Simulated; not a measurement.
# Scatterers in a linear Fe chain, part 4 of 7

Wanted: T(E), conductance and thermopower of the chain with each of a few defects.

DFT RPBE, plane waves, PAW; relaxation of a chain's period (the session's first sound run).

So far, conductance of the lead as this run defines it (G₀): step 3 (the wire at its relaxed period) 3.00.

## 5. Transmission, 15 atoms, defect OH placed at the side, bridge site

This step: DFT RPBE, plane waves, PAW; transmission of a junction in a chain.

The cell is now read as a scatterer between two semi-infinite leads, named by two sites one period apart. The scattering states in its self-consistent potential are matched to the leads' states at each energy. One point across is taken, as for a wire in vacuum.

Contents of input.yaml:

```yaml
crystal:
  lattice:
    - [7.5, 0.0, 0.0]
    - [0.0, 7.5, 0.0]
    - [0.0, 0.0, 30.2395053134]
  atoms:
    - { symbol: Fe, position: [0.5, 0.5, 0.0], spin: 3.05 }
    - { symbol: Fe, position: [0.5, 0.5, 0.076923077], spin: 3.05 }
    - { symbol: Fe, position: [0.5, 0.5, 0.153846154], spin: 3.05 }
    - { symbol: Fe, position: [0.5, 0.5, 0.230769231], spin: 3.05 }
    - { symbol: Fe, position: [0.5, 0.5450618385, 0.3026508009], spin: 3.02 }
    - { symbol: Fe, position: [0.5, 0.5545296476, 0.4060933432], spin: 2.94 }
    - { symbol: Fe, position: [0.5, 0.5780624061, 0.4764316478], spin: 2.88 }
    - { symbol: Fe, position: [0.5, 0.5021268934, 0.6007335611], spin: 2.91 }
    - { symbol: Fe, position: [0.5, 0.5315162524, 0.6795006776], spin: 2.93 }
    - { symbol: Fe, position: [0.5, 0.7511258197, 0.732185016], spin: 2.79 }
    - { symbol: Fe, position: [0.5, 0.5, 0.769230769], spin: 3.05 }
    - { symbol: Fe, position: [0.5, 0.5, 0.846153846], spin: 3.05 }
    - { symbol: Fe, position: [0.5, 0.5, 0.923076923], spin: 3.05 }
    - { symbol: O, position: [0.5, 0.6267498582, 0.5433663804] }
    - { symbol: H, position: [0.5, 0.7554436767, 0.547797265] }
magnetization:
  spin_polarized: true
kpoints:
  mp_grid: { grid: [1, 1, 4] }
scf:
  occupations: { method: fermi_dirac, width: 0.05 }
hamiltonian:
  xc: rpbe
output:
  transmission:
    e_range: [-2, 2]
    de: 0.035
    kmesh: [1, 1]
    reduced_basis: true
    leads: [[12, 0]]
  dos: { projected: true, e_range: [-4, 3] }
  write_potential: true
  write_density: true
  volumetric_format: npy
  elf: true
```

Started as:

```bash
$ dft run input.yaml --threads 4 --pin off --max-ram 8192MiB --backend cpu --events-out ev --progress --plain --runs-dir out
```

Numbers of over 12 decimals in the logs are rounded to 6 here.

Output:

```text
[...]
Crystal: 15 atoms, lattice volume = 1700.972 Å³
Basis set: ecut = 420 eV, 33293 PW (Γ)
Bands: 153, of which v1, the nominal top of the filled ones, is band 108 counted from 1 (107 counted from 0)
Symmetry: 2 space group operations
[...]
k-points: 3 of 4 (time reversal used)
[...]
Starting moments: Σ|m| = 38.82 μB on 13 of 15 sites
[...]
SCF iter   1: F=—  HF=-58850.398749 eV  |F-HF|=—  |Δ(HF+E_count)|=         —  Δρ=3.23e-2 (↑3.23e-2 ↓2.34e-2)  dr2=3.22e1  dr2_m=7.05e0  M=43.827 μB ∫|m|=44.217 μB  β_m=0.30  ethr=3.10e-3  ⟨swp⟩=8.2  Hψ=4151  notcnv=0  defer=14
[...]
SCF iter  33: F=-58858.267984 eV  HF=-58858.267984 eV  |F-HF|=7.30e-8  |Δ(HF+E_count)|=   2.17e-8  Δρ=2.04e-6 (↑5.52e-7 ↓2.04e-6)  dr2=8.98e-8  dr2_m=1.51e-8  M=43.022 μB ∫|m|=44.351 μB  ethr=1.54e-11  ⟨swp⟩=11.7  Hψ=4651  notcnv=0
SCF 1 converged in 33 iterations: F = -58858.267984 eV  dr2 = 8.98e-8
[...]
transmission: 76 of 456 steps passed
transmission: 114 of 456 steps passed
[...]
transmission: 456 of 456 steps passed
WARN: The output density's exchange-correlation potential varies sharply where the density is thin. Do not read a vacuum level from v_tot or v_xc, or from such a field of the output density. On a cell that repeats whose density bears no net charge and no dipole along the vacuum's axis use v_es (v_loc + v_h of the components); under efield.dipole_correction with no amplitude use v_es + v_field, which holds any externa [...]
SCF converged after 33 iterations
Magnetization: 43.0216 μB (129.0108 up, 85.9892 down)
Absolute magnetization: 44.3540 μB (∫|ρ↑−ρ↓|, with the PAW one-centre terms)
[...]
Per-site moments (μB) at R_I (Å): [(2.996516, 0.959523), (3.044814, 0.959523), (3.010604, 0.959523), (2.916761, 0.907409), (3.020214, 0.907409), (2.946172, 0.880401), (2.889399, 0.848408), (2.891798, 0.812844), (2.948580, 0.945243), (2.784482, 0.903960), (2.769615, 0.903960), (3.007118, 0.959523), (3.026945, 0.959523), (0.021236, 0.401964), (0.00190262, 0.401964)]
Free energy (F): -58858.267984 eV
[...]
Internal energy: -58858.076577 eV  (E = F + TS)
E sigma→0 (E₀):  -58858.172280 eV
Entropy (-TS):   -0.191407 eV (-12.760 meV/atom)
Fermi energy:    -1.570062 eV
[...]
--- Band table (eV; the first three rows and the last of 6) ---
  k-point 0 ↑: bands = [... 104 lower, -3.9237, -3.7846, -3.7495, -3.7454, -3.6112, -3.5709, -3.5120, -3.4616, ... 41 higher]
  k-point 1 ↑: bands = [... 104 lower, -3.9244, -3.7721, -3.7573, -3.7465, -3.6099, -3.5677, -3.5192, -3.4499, ... 41 higher]
  k-point 2 ↑: bands = [... 104 lower, -3.9235, -3.7632, -3.7604, -3.7490, -3.6095, -3.5654, -3.5265, -3.4303, ... 41 higher]
  k-point 2 ↓: bands = [... 104 lower, -0.9238, -0.8976, -0.8835, -0.8491, -0.7788, -0.7023, -0.6886, -0.6402, ... 41 higher]
--- Transmission ---
  basis      : 497 plane waves across, 38 finite elements along
  points     : 1, standing for a mesh of 1 x 1
[...]
crystal 0  : Fe1, at the sites [12, 0], period 2.3261 Å, over 16.28 Å; its Hamiltonian steps by up to 29.4 meV: too much for a lead, lay more layers or, if its atoms are ordered, name the step of that order
[...]
filled         : 43.1 meV under the level at which it is neutral
    channels       : 1.000000e0 up, 5.000000e0 down
[...]
junction   : crystal 0 to crystal 0, 1.86 to 29.77 Å
    transmission   : 1.617660e-2 up, 9.276643e-2 down
    error estimate : 8.252081e-7 up, 2.930947e-5 down from the reduction of the transverse basis, at the most 1.136536e-3 at 0.415000 eV
    conductance    : 6.6454e12 S/m² at 300 K (6.8172e12 on every other energy)
    error estimate : 2.6 % from the energy spacing and 0.0 % from band edges of the leads and from resonances (wavevectors taken as independent; lower de), 0.0 % from the reduction of the transverse basis, 24.9 % from the steps of its leads' Hamiltonians or their offsets (lay more layers), 12.7 % from the distance to neutral
    resistance     : 1.4801e-1 Ω µm² beyond half of each lead's own
```

It took 73 s on 4 threads of AMD EPYC 9R45, shared host; peak memory 4.6 GiB.

This step gave:

```
energy at zero smearing                                       : -58858.1723 eV
total moment                                                  : 43.02 μB
transmission at the energy nearest the Fermi level, spin up   : 0.01618
transmission at the energy nearest the Fermi level, spin down : 0.09277
step of the lead's Hamiltonian                                : 29.4 meV
conductance of the junction                                   : 0.04824 G₀
```

Table of transmission by energy, zero at the Fermi level:

| energy (eV) | spin up | spin down |
| --- | --- | --- |
| -2.000 | 0.0214 | 0.0223 |
| -1.790 | 0.308 | 0.0912 |
| -1.615 | 0.522 | 0.134 |
| -1.545 | 1.02 | 0.131 |
| -1.440 | 1.05 | 0.140 |
| -1.405 | 0.633 | 0.145 |
| -1.230 | 0.697 | 0.0191 |
| -1.195 | 0.548 | 0.00548 |
| -0.985 | 0.287 | 0.00806 |
| -0.810 | 0.237 | 0.187 |
| -0.600 | 0.154 | 0.0334 |
| -0.390 | 0.0856 | 0.0185 |
| -0.215 | 0.0469 | 0.140 |
| -0.005 | 0.0162 | 0.0928 |
| 0.205 | 2.8e-4 | 0.0630 |
| 0.415 | 0.0255 | 0.684 |
| 0.590 | 0.154 | 0.442 |
| 0.800 | 0.421 | 0.233 |
| 0.940 | 0.475 | 0.189 |
| 1.010 | 0.463 | 0.229 |
| 1.115 | 0.423 | 0.810 |
| 1.185 | 0.392 | 0.299 |
| 1.395 | 0.301 | 0.194 |
| 1.605 | 0.238 | 0.730 |
| 1.815 | 0.181 | 0.0913 |

Open channels of the lead against energy, zero at the Fermi level:

| energy (eV) | spin up | spin down |
| --- | --- | --- |
| -2.000 | 4 | 1 |
| -1.790 | 4 | 1 |
| -1.615 | 4 | 1 |
| -1.405 | 4 | 1 |
| -1.195 | 3 | 1 |
| -0.985 | 1 | 3 |
| -0.810 | 1 | 3 |
| -0.600 | 1 | 3 |
| -0.390 | 1 | 4 |
| -0.215 | 1 | 4 |
| -0.005 | 1 | 5 |
| 0.205 | 1 | 3 |
| 0.415 | 1 | 6 |
| 0.590 | 1 | 6 |
| 0.800 | 1 | 5 |
| 1.010 | 1 | 5 |
| 1.185 | 1 | 4 |
| 1.395 | 3 | 4 |
| 1.605 | 3 | 4 |
| 1.815 | 3 | 2 |

Projected DOS an atom over height of the atomic layer and energy from the Fermi level. Layers: Fe Fe Fe Fe Fe Fe Fe O Fe Fe Fe Fe Fe Fe (hydrogen named only where alone); broadened by a Gaussian of 0.15 eV, since few k-points sample the long cell.

Ten even steps from '0' (0.03 states/eV) to '9' (5.53 states/eV), each cell a mean:
```
21121440125311
22242340245423
33343330433324
54545430732253
54535330442264
24323130222334
33323230311224
32323230423223
22122430222221
22222220133222
33442220135532
32342440124433
32132440234322
22121210344331
13213210323232
33434110423224
45463340452426
66666760574556
77858970664486
44545430344564
11111000011111
00000002000000
```
Columns: height of the atomic layer (Å) from 0 to 27.9 (not evenly spaced); rows upwards: energy from the Fermi level (eV) from -3.98 to 1.47.

Spin density in the cb plane at fractional x = 0.500, with atoms of Fe and O and H within 0.2 Å of it.

Ten even steps from '0' (0.0 e/Å³) to '9' (5.7 e/Å³), each cell a mean:
```
00000000000000000000000000000000000000000000
00000000000000000000000000000000000000000000
00000000000000000000000000000000000000000000
00000000000000000000000000000000000000002210
00000000000000000000000000000000000000017820
00000000000000000000000000000000000000015510
00000000000000000001100000000000000000000000
00002200000013300027400000000000000011000000
00016920000029710029610000000221000275000001
20015720000015400012200000001893000386100016
10001100000001000000000000001452000021000004
00000000000000000000000000000000000000000001
00000000000000000000000000000000000000000000
00000000000000000000000000000000000000000000
00000000000000000000000000000000000000000000
00000000000000000000000000000000000000000000
00000000000000000000000000000000000000000000
00000000000000000000000000000000000000000000
00000000000000000000000000000000000000000000
00000000000000000000000000000000000000000000
```
Columns run along c (16.0 Å, from fractional 0.25 to 0.77 of the cell), rows up along b (7.5 Å). Atoms in or near the plane, at fractional coordinates: Fe at (0.30, 0.55), Fe at (0.41, 0.55), Fe at (0.48, 0.58), Fe at (0.60, 0.50), Fe at (0.68, 0.53), Fe at (0.73, 0.75), Fe at (0.77, 0.50), O at (0.54, 0.63), H at (0.55, 0.76).

Valence density in the cb plane at fractional x = 0.500, with atoms of Fe and O and H within 0.2 Å of it. It is the smooth field of the valence electrons, not physical close to the nuclei.

Values in e/Å³, 11 rows by 16 columns, each cell a mean:
```
 0  0  0  0  0  0  0  0  0  0  0  0  0  0  0  0
 0  0  0  0  0  0  0  0  0  0  0  0  0  2  1  0
 0  0  0  0  0  0  0  0  1  0  0  0  0 15  5  0
 1  0  0  1  1  1  2  2  3  0  0  0  1  4  1  0
10  6  0  9  9  7 13  2  3  4  2  3 10  0  4  2
 7  4  0  4  4  1  2  0  0 13  6  3 10  0 12  7
 0  0  0  0  0  0  0  0  0  1  1  0  0  0  1  1
 0  0  0  0  0  0  0  0  0  0  0  0  0  0  0  0
 0  0  0  0  0  0  0  0  0  0  0  0  0  0  0  0
 0  0  0  0  0  0  0  0  0  0  0  0  0  0  0  0
 0  0  0  0  0  0  0  0  0  0  0  0  0  0  0  0
```
Columns run along c (16.0 Å, from fractional 0.28 to 0.81 of the cell), rows up along b (7.5 Å). Atoms in or near the plane, at fractional coordinates: Fe at (0.30, 0.55), Fe at (0.41, 0.55), Fe at (0.48, 0.58), Fe at (0.60, 0.50), Fe at (0.68, 0.53), Fe at (0.73, 0.75), Fe at (0.77, 0.50), O at (0.54, 0.63), H at (0.55, 0.76).

ELF in the cb plane at fractional x = 0.500, with atoms of Fe and O and H within 0.2 Å of it. It is the smooth field of the valence electrons, not physical close to the nuclei.

Values, 11 rows by 16 columns, each cell a mean:
```
0.06 0.10 0.06 0.02 0.07 0.22 0.27 0.11 0.02 0.06 0.01 0.03 0.05 0.11 0.11 0.11
0.25 0.28 0.16 0.07 0.16 0.44 0.45 0.17 0.17 0.62 0.06 0.11 0.14 0.18 0.24 0.22
0.47 0.34 0.24 0.20 0.22 0.45 0.43 0.17 0.39 0.91 0.15 0.29 0.24 0.27 0.52 0.47
0.42 0.27 0.22 0.27 0.22 0.30 0.33 0.31 0.53 0.65 0.24 0.30 0.26 0.24 0.32 0.31
0.29 0.53 0.40 0.24 0.46 0.52 0.40 0.63 0.52 0.69 0.35 0.31 0.31 0.57 0.27 0.30
0.35 0.44 0.37 0.26 0.34 0.39 0.31 0.33 0.20 0.29 0.50 0.46 0.30 0.59 0.27 0.45
0.31 0.30 0.24 0.28 0.19 0.31 0.47 0.24 0.06 0.06 0.27 0.26 0.34 0.19 0.30 0.23
0.35 0.42 0.26 0.15 0.19 0.42 0.54 0.31 0.05 0.10 0.35 0.39 0.47 0.21 0.22 0.15
0.23 0.28 0.15 0.04 0.09 0.27 0.34 0.22 0.02 0.09 0.40 0.44 0.33 0.12 0.06 0.08
0.07 0.09 0.06 0.01 0.03 0.07 0.08 0.08 0.01 0.02 0.21 0.23 0.06 0.01 0.01 0.01
0.01 0.03 0.03 0.00 0.02 0.04 0.06 0.05 0.00 0.00 0.02 0.03 0.01 0.03 0.06 0.05
```
Columns run along c (16.0 Å, from fractional 0.25 to 0.77 of the cell), rows up along b (7.5 Å). Atoms in or near the plane, at fractional coordinates: Fe at (0.30, 0.55), Fe at (0.41, 0.55), Fe at (0.48, 0.58), Fe at (0.60, 0.50), Fe at (0.68, 0.53), Fe at (0.73, 0.75), Fe at (0.77, 0.50), O at (0.54, 0.63), H at (0.55, 0.76).

By hand: the program gives 6.6454 × 10^12 S/m² over the cell's cross-section of 56.25 Å² = 5.625 × 10^-19 m², so one cell conducts 3.738 × 10^-6 S. Divided by G0 = 2e²/h = 7.748 × 10^-5 S this is 0.0482 G0, a resistance of 268 kΩ.

The conductance is 0.0482 G₀, with 1 spin-up and 5 spin-down channels open in the lead. The lead's Hamiltonian steps by 29.4 meV, which the program calls too much for a lead. The largest term of the program's error estimate is 25 %.

[end of part 4 of 7]

[Logs are printed without paths, hosts, clocks, repeated set-up lines and the standing remarks that a program may print on its own settings, such as how far it seeks lower states.]

[Hosts, paths, dates, database ids (printed as entryN), source tags and the programs' standing remarks are cut or masked in the printed files.]
